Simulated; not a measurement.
Computed results, one entry a study.

```cif
data_insbse
_symmetry_space_group_name_H-M 'P 1'
_symmetry_Int_Tables_number 1
_cell_length_a 4.0502
_cell_length_b 4.0502
_cell_length_c 49.8602
_cell_angle_alpha 90.000
_cell_angle_beta 90.000
_cell_angle_gamma 120.000
_cell_volume 708.34
loop_
_atom_site_label
_atom_site_type_symbol
_atom_site_fract_x
_atom_site_fract_y
_atom_site_fract_z
_atom_site_occupancy
Sb1 Sb 0.66667 0.33333 0.39912 1
Sb2 Sb 0.33333 0.66667 0.43229 1
Se3 Se 0.66667 0.33333 0.49318 1
In4 In 0.33333 0.66667 0.51905 1
In5 In 0.33333 0.66667 0.57520 1
Se6 Se 0.66667 0.33333 0.60088 1
_calc_subject 'The stack of antimonene under In2Se2, shifted by a third of the diagonal between two gates'
_calc_method 'plane-wave DFT, PBE-D3(BJ), built-in PAW (and 1 further level or step)'
_calc_program 'unnamed code'
_calc_settings_of_one_run 'cutoff 420 eV, 42×42×1 k-mesh, Fermi-Dirac occupations, smearing width 0.02585 eV, 2 layers, stack of antimonene under In2Se2, shifted by a third of the diagonal, gates two, opposite, displacement field 0, distance from the layer to a gate 6 Å'
_calc_cost '8 runs, 33 min in all on 8 threads of Arm Neoverse V2, shared host (the runs of this entry)'
_calc_notes 'The program’s warnings: xc potential rough in thin density. Spin-orbit coupling is left out, which matters for the bands of elements this heavy.'
_calc_gap_with_uncharged_gates '0.602 eV'
_calc_electrostatic_distance_between_the_gates '10.2 Å'
_calc_geometric_distance_between_the_gates '22.1 Å'
_calc_gap_at_4p34_v_nm '0.795 eV'
```

[Logs are printed without paths, hosts, clocks, repeated set-up lines and the standing remarks that a program may print on its own settings, such as how far it seeks lower states.]

[Hosts, paths, dates, database ids (printed as entryN), source tags and the programs' standing remarks are cut or masked in the printed files.]

[Maps of the electrostatic potential energy from the program leave out the sawtooth potential of an applied field or a dipole correction, so their vacuum need not be flat; planar profiles and work functions include it.]
